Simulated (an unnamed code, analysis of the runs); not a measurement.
# Scatterers in a linear Pt chain, part 3 of 7

Wanted: T(E), conductance and thermopower of the chain with each of a few defects.

unnamed code; DFT PBE, plane waves, PAW; relaxation of a chain's period (the session's first sound run).

So far, conductance of the lead as this run defines it (G₀): step 3 (the perfect wire) 4.00.

## (5) The open system

This step: DFT PBE, plane waves, PAW; transmission of a junction in a chain (unnamed code).

The cell is now read as a scatterer between two semi-infinite leads, named by two sites one period apart. The scattering states in its self-consistent potential are matched to the leads' states at each energy. One point across is taken, as for a wire in vacuum.

input.yaml

```yaml
crystal:
  lattice:
    - [7.5, 0.0, 0.0]
    - [0.0, 7.5, 0.0]
    - [0.0, 0.0, 30.0657103892]
  atoms:
    - { symbol: Pt, position: [0.5, 0.5, 0.0] }
    - { symbol: Pt, position: [0.5, 0.5, 0.07821256] }
    - { symbol: Pt, position: [0.5, 0.5, 0.15642512] }
    - { symbol: Pt, position: [0.5, 0.5, 0.234637681] }
    - { symbol: Pt, position: [0.5, 0.5, 0.311459923] }
    - { symbol: Ga, position: [0.5, 0.5, 0.3865035439] }
    - { symbol: Pt, position: [0.5, 0.5, 0.4599118354] }
    - { symbol: Pt, position: [0.5, 0.5, 0.538859828] }
    - { symbol: Ga, position: [0.5, 0.5, 0.6123104753] }
    - { symbol: Pt, position: [0.5, 0.5, 0.687149759] }
    - { symbol: Pt, position: [0.5, 0.5, 0.765362319] }
    - { symbol: Pt, position: [0.5, 0.5, 0.84357488] }
    - { symbol: Pt, position: [0.5, 0.5, 0.92178744] }
kpoints:
  mp_grid: { grid: [1, 1, 4] }
scf:
  occupations: { method: fermi_dirac, width: 0.05 }
hamiltonian:
  xc: pbe
output:
  transmission:
    e_range: [-2, 2]
    de: 0.035
    kmesh: [1, 1]
    reduced_basis: true
    leads: [[12, 0]]
  dos: { projected: true, e_range: [-4, 3] }
  write_potential: true
  write_density: true
  volumetric_format: npy
  elf: true
```

Launch:

```
$ dft run input.yaml --threads 4 --pin off --max-ram 8192MiB --backend cpu --events-out ev --progress --plain --runs-dir out
```

Numbers of over 12 decimals in the logs are rounded to 6 here.

The program printed:

```text
[...]
Crystal: 13 atoms, lattice volume = 1691.196 Å³
Basis set: ecut = 420 eV, 33085 PW (Γ)
Bands: 135, of which v1, the nominal top of the filled ones, is band 112 counted from 1 (111 counted from 0)
Symmetry: 8 space group operations
[...]
k-points: 3 of 4 (time reversal used)
[...]
SCF iter   1: F=—  HF=-145289.873218 eV  |F-HF|=—  |Δ(HF+E_count)|=         —  Δρ=9.10e-3  dr2=5.79e0  ethr=1.77e-3  ⟨swp⟩=6.3  Hψ=1567  notcnv=0  defer=2
[...]
SCF iter  17: F=-145289.725468 eV  HF=-145289.725468 eV  |F-HF|=2.56e-8  |Δ(HF+E_count)|=   1.44e-8  Δρ=8.35e-7  dr2=3.38e-8  ethr=4.46e-11  ⟨swp⟩=10.0  Hψ=1139  notcnv=0
SCF 1 converged in 17 iterations: F = -145289.725468 eV  dr2 = 3.38e-8
[...]
transmission: 38 of 228 steps passed
transmission: 76 of 228 steps passed
[...]
transmission: 228 of 228 steps passed
WARN: The output density's exchange-correlation potential varies sharply where the density is thin. Do not read a vacuum level from v_tot or v_xc, or from such a field of the output density. On a cell that repeats whose density bears no net charge and no dipole along the vacuum's axis use v_es (v_loc + v_h of the components); under efield.dipole_correction with no amplitude use v_es + v_field, which holds any externa [...]
SCF converged after 17 iterations
Free energy (F): -145289.725468 eV
[...]
Internal energy: -145289.474896 eV  (E = F + TS)
E sigma→0 (E₀):  -145289.600182 eV
Entropy (-TS):   -0.250571 eV (-19.275 meV/atom)
Fermi energy:    -2.736240 eV
[...]
--- Band table (eV) ---
  k-point 0: bands = [... 108 lower, -2.9437, -2.9406, -2.9065, -2.7393, -2.7393, -2.7380, -2.6404, -2.5081, ... 19 higher]
  k-point 1: bands = [... 108 lower, -2.9437, -2.9406, -2.8461, -2.7291, -2.6886, -2.6886, -2.5431, -2.4940, ... 19 higher]
  k-point 2: bands = [... 108 lower, -2.9437, -2.9406, -2.8247, -2.7248, -2.6451, -2.6451, -2.5150, -2.2394, ... 19 higher]
--- Transmission ---
  basis      : 497 plane waves across, 38 finite elements along
  points     : 1, standing for a mesh of 1 x 1
[...]
crystal 0  : Pt1, at the sites [12, 0], period 2.3515 Å, over 18.81 Å; its Hamiltonian steps by up to 37.8 meV: too much for a lead, lay more layers or, if its atoms are ordered, name the step of that order
[...]
filled         : 42.7 meV over the level at which it is neutral
    channels       : 4.000000e0 a spin
[...]
junction   : crystal 0 to crystal 0, -0.48 to 27.24 Å
    transmission   : 3.503080e-1 a spin
    error estimate : 8.283077e-5 a spin from the reduction of the transverse basis, at the most 9.905846e-4 at -0.495000 eV
    conductance    : 6.0835e13 S/m² at 300 K (6.2388e13 on every other energy)
    error estimate : 2.6 % from the energy spacing and 0.0 % from band edges of the leads and from resonances (wavevectors taken as independent; lower de), 0.0 % from the reduction of the transverse basis, 87.6 % from the steps of its leads' Hamiltonians or their offsets (lay more layers), 31.9 % from the distance to neutral
    resistance     : 1.4623e-2 Ω µm² beyond half of each lead's own
```

The job ended after 33 s (4 threads of Intel Xeon 6975P-C (Granite Rapids), shared host; peak memory 2.8 GiB).

This step gave:

```
energy at zero smearing                                      : -145289.6002 eV
transmission at the energy nearest the Fermi level, one spin : 0.3503
step of the lead's Hamiltonian                               : 37.8 meV
conductance of the junction                                  : 0.4417 G₀
```

Table of transmission, one spin by energy, zero at the Fermi level:

```
energy (eV)  transmission, one spin
     -2.000                   0.890
     -1.790                   0.872
     -1.615                   0.882
     -1.405                   0.867
     -1.195                   0.752
     -0.985                   0.158
     -0.810                   0.742
     -0.600                    2.48
     -0.390                    1.24
     -0.215                   0.687
     -0.005                   0.350
      0.205                    1.06
      0.240                    1.06
      0.415                    1.01
      0.590                   0.954
      0.800                   0.924
      1.010                   0.928
      1.185                   0.943
      1.395                   0.965
      1.605                   0.985
      1.815                   0.998
```

Open channels of the lead, one spin against energy, zero at the Fermi level:

```
energy (eV)  open channels of the lead, one spin
     -2.000                                    3
     -1.895                                    3
     -1.790                                    4
     -1.685                                    4
     -1.615                                    6
     -1.510                                    6
     -1.405                                    6
     -1.300                                    6
     -1.195                                    6
     -1.090                                    6
     -0.985                                    6
     -0.915                                    6
     -0.810                                    6
     -0.705                                    6
     -0.600                                    6
     -0.495                                    4
     -0.390                                    4
     -0.285                                    4
     -0.215                                    4
     -0.110                                    4
     -0.005                                    4
      0.100                                    4
      0.205                                    4
      0.310                                    3
      0.415                                    3
      0.485                                    3
      0.590                                    3
      0.695                                    3
      0.800                                    3
      0.905                                    1
      1.010                                    1
      1.115                                    1
      1.185                                    1
      1.290                                    1
      1.395                                    1
      1.500                                    1
      1.605                                    1
      1.710                                    1
      1.815                                    1
      1.885                                    1
```

Projected DOS an atom over height of the atomic layer and energy from the Fermi level. Layers: Pt Pt Pt Pt Pt Ga Pt Pt Ga Pt Pt Pt Pt (hydrogen named only where alone); broadened by a Gaussian of 0.15 eV, since few k-points sample the long cell.

Ten even steps from '0' (0.05 states/eV) to '9' (7.84 states/eV), each cell a mean:
```
0000000000000
0000000000000
0000000000000
2210000000012
1111000000111
1123202202321
1122207803321
4324807709423
6534808807435
5453417714454
3434302203534
5647400003656
4675200002476
2221000000122
2020200002020
1010102201010
0000005500000
0201101101102
0100000000100
2102100001200
1001100000110
0133100000232
```
Columns: height of the atomic layer (Å) from 0 to 27.7; rows upwards: energy from the Fermi level (eV) from -3.98 to 1.47.

Electrostatic potential energy in the ca plane at fractional y = 0.500, with atoms of Pt and Ga within 0.2 Å of it. With pseudopotentials it is smooth inside the atoms' cores, unlike the true potential.

Ten even steps from '0' (-75 eV) to '9' (3 eV), each cell a mean:
```
99999999999999999999999999999999999999999999
99999999999999999999999999999999999999999999
99999999999999999999999999999999999999999999
99999999999999999999999999999999999999999999
99999999999999999999999999999999999999999999
99999999999999999999999999999999999999999999
99999999999999999999999999999999999999999999
57898656899765789865689887789875679986568987
03686201488410268520158766678731147851026876
00574000276100057300037766667510016730004766
01585000377200157400048766667610027740004776
35887434688633588743478876678853368874347886
88999888999888899988899988899988889998889998
99999999999999999999999999999999999999999999
99999999999999999999999999999999999999999999
99999999999999999999999999999999999999999999
99999999999999999999999999999999999999999999
99999999999999999999999999999999999999999999
99999999999999999999999999999999999999999999
99999999999999999999999999999999999999999999
```
Columns run along c (16.0 Å, from fractional 0.08 to 0.62 of the cell; values clipped at the 3rd and 97th percentile), rows up along a (7.5 Å). Atoms in or near the plane, at fractional coordinates: Pt at (0.16, 0.50), Pt at (0.23, 0.50), Pt at (0.31, 0.50), Ga at (0.39, 0.50), Pt at (0.46, 0.50), Pt at (0.54, 0.50), Ga at (0.61, 0.50).

ELF in the ca plane at fractional y = 0.500, with atoms of Pt and Ga within 0.2 Å of it. It is the smooth field of the valence electrons, not physical close to the nuclei.

Ten even steps from '0' (0.00) to '9' (0.69), each cell a mean:
```
00000000000000000000000000000000000000000000
00000000000000000000000000000000000000000000
00000000000000000000000000000000000000000000
11000111000111100011110000000111110001111000
22111222111222211122221112222222211112222222
43222343322333322233333344443333332223333344
54333454433445433345444554455444433334444554
75444576444467544467645543446556643346765554
97545898644699744589865531245579974368986542
99646999744899964799975412135689984479996541
98545999744799854699965521135589984469996541
86444687544588644478755543345568853357875553
54444455444455433455545544456555543345554554
43333444333344333344444444454444432233444454
32222333212233221223322223332223221122322233
11111121111112110112111111111111111111111111
00000010000000000001100000000001000000100000
00000000000000000000000000000000000000000000
00000000000000000000000000000000000000000000
00000000000000000000000000000000000000000000
```
Columns run along c (16.0 Å, from fractional 0.08 to 0.62 of the cell), rows up along a (7.5 Å). Atoms in or near the plane, at fractional coordinates: Pt at (0.16, 0.50), Pt at (0.23, 0.50), Pt at (0.31, 0.50), Ga at (0.39, 0.50), Pt at (0.46, 0.50), Pt at (0.54, 0.50), Ga at (0.61, 0.50).

Valence density in the ca plane at fractional y = 0.500, with atoms of Pt and Ga within 0.2 Å of it. It is the smooth field of the valence electrons, not physical close to the nuclei.

Ten steps, logarithmic in the rise over the least value, from '0' (0 e/Å³) to '9' (34 e/Å³), each cell a mean:
```
00000000000000000000000000000000000000000000
00000000000000000000000000000000000000000000
00000000000000000000000000000000000000000000
00000000000000000000000000000000000000000000
00000000000000000000000000000000000000000000
00000000000000000000000000000000000000000000
11000111000111100011100000000011110001110000
43111343211234311234321112211134321123432111
65323566422466532366642246522356642246653224
76424677533577642577752269942467753257764237
76324676522577632467642258732367753246764236
54212455311355421245431123321245532134542112
21101222111122111122210011100112211012221101
00000000000000000000000000000000000000000000
00000000000000000000000000000000000000000000
00000000000000000000000000000000000000000000
00000000000000000000000000000000000000000000
00000000000000000000000000000000000000000000
00000000000000000000000000000000000000000000
00000000000000000000000000000000000000000000
```
Columns run along c (16.0 Å, from fractional 0.08 to 0.62 of the cell), rows up along a (7.5 Å). Atoms in or near the plane, at fractional coordinates: Pt at (0.16, 0.50), Pt at (0.23, 0.50), Pt at (0.31, 0.50), Ga at (0.39, 0.50), Pt at (0.46, 0.50), Pt at (0.54, 0.50), Ga at (0.61, 0.50).

By hand: the program gives 6.0835 × 10^13 S/m² over the cell's cross-section of 56.25 Å² = 5.625 × 10^-19 m², so one cell conducts 3.422 × 10^-5 S. Divided by G0 = 2e²/h = 7.748 × 10^-5 S this is 0.442 G0, a resistance of 29.2 kΩ.

The conductance is 0.442 G₀, with 4 channels a spin open in the lead; the transmission at the nearest energy alone would give 0.350 G₀, so T(E) varies within the thermal window. The lead's Hamiltonian steps by 37.8 meV, which the program calls too much for a lead. The largest term of the program's error estimate is 88 %.

## (6) Landauer integrals

This step: Landauer integrals over the computed T(E), interpolated linearly between its energies (analysis of the runs above).

Conductance and thermopower are moments of T(E) over the thermal window; sliding the window along E stands for a gate that leaves T(E) rigid.

Numbers from this step:

```yaml
conductance_at_300_k_interpolated_from_t_e: 0.4463 G₀
thermopower_at_300_k: -66.75 μV/K
lorenz_number_over_l0: 1.092
```

T(E) held rigid; rough near sharp steps of T(E). Table of conductance at 300 K by shift of the leads' level:

shift of the leads' level (eV), conductance at 300 K (G₀) and a bar from the least value:
```
     -1.6       0.88 #########
     -1.4       0.86 #########
     -1.2       0.74 #######
     -1.0       0.24 
     -0.8       0.83 #########
     -0.6       2.29 ##############################
     -0.4       1.33 ################
     -0.2       0.64 ######
      0.0       0.45 ###
      0.2       1.05 ############
      0.4       1.02 ###########
      0.6       0.95 ##########
      0.8       0.92 ##########
      1.0       0.93 ##########
      1.2       0.94 ##########
      1.4       0.97 ###########
      1.6       0.98 ###########
```

T(E) held rigid; rough near sharp steps of T(E). Table of thermopower at 300 K by shift of the leads' level:

```
shift of the leads' level (eV)  thermopower at 300 K (μV/K)
                         -1.65                        0.200
                         -1.55                        0.505
                         -1.40                         1.54
                         -1.30                         4.73
                         -1.20                         14.5
                         -1.10                         40.6
                         -0.95                        -34.8
                         -0.85                        -61.8
                         -0.75                        -47.1
                         -0.65                        -26.1
                         -0.50                         23.7
                         -0.40                         28.3
                         -0.30                         25.3
                         -0.15                         45.2
                         -0.05                        -25.4
                          0.05                        -47.6
                          0.15                        -10.8
                          0.30                         1.46
                          0.40                         2.80
                          0.50                         2.38
                          0.65                         1.37
                          0.75                        0.841
                          0.85                        0.173
                          0.95                       -0.386
                          1.10                       -0.675
                          1.20                       -0.770
                          1.30                       -0.810
                          1.40                       -0.800
                          1.55                       -0.692
                          1.65                       -0.559
```

The two levels move by half the bias each and T(E) is held rigid. The current from the zero-bias T(E) by bias:

```
bias (V)  current from the zero-bias T(E) (μA)
   0.000                                     0
   0.100                                  3.59
   0.200                                  7.89
   0.300                                  13.2
   0.400                                  19.3
   0.500                                  26.1
   0.600                                  33.5
   0.700                                  41.5
   0.800                                  50.2
   0.900                                  59.8
   1.000                                  70.5
   1.100                                  82.5
   1.200                                  95.1
   1.300                                   107
   1.400                                   118
   1.500                                   127
   1.600                                   134
   1.700                                   140
   1.800                                   146
   1.900                                   150
   2.000                                   155
```

By hand, Mott's formula: S = −(π²k²T/3e) d ln T/dE, and π²k²T/3e = 7.33 μV/K × eV at 300 K. The computed T is 0.213 at -0.075 eV and 0.823 at +0.065 eV, so d ln T/dE ≈ 9.67 per eV and S ≈ -70.9 μV/K, against -66.8 from the integrals.

The thermopower is -66.8 μV/K. The Lorenz ratio is 1.09, where the Wiedemann-Franz law gives 1. Moving the level by up to 0.1 eV either way gives -67 to 41 μV/K.

(Part 3 of 7 ends here.)

[Logs are printed without paths, hosts, clocks, repeated set-up lines and the standing remarks that a program may print on its own settings, such as how far it seeks lower states.]

[Hosts, paths, dates, database ids (printed as entryN), source tags and the programs' standing remarks are cut or masked in the printed files.]
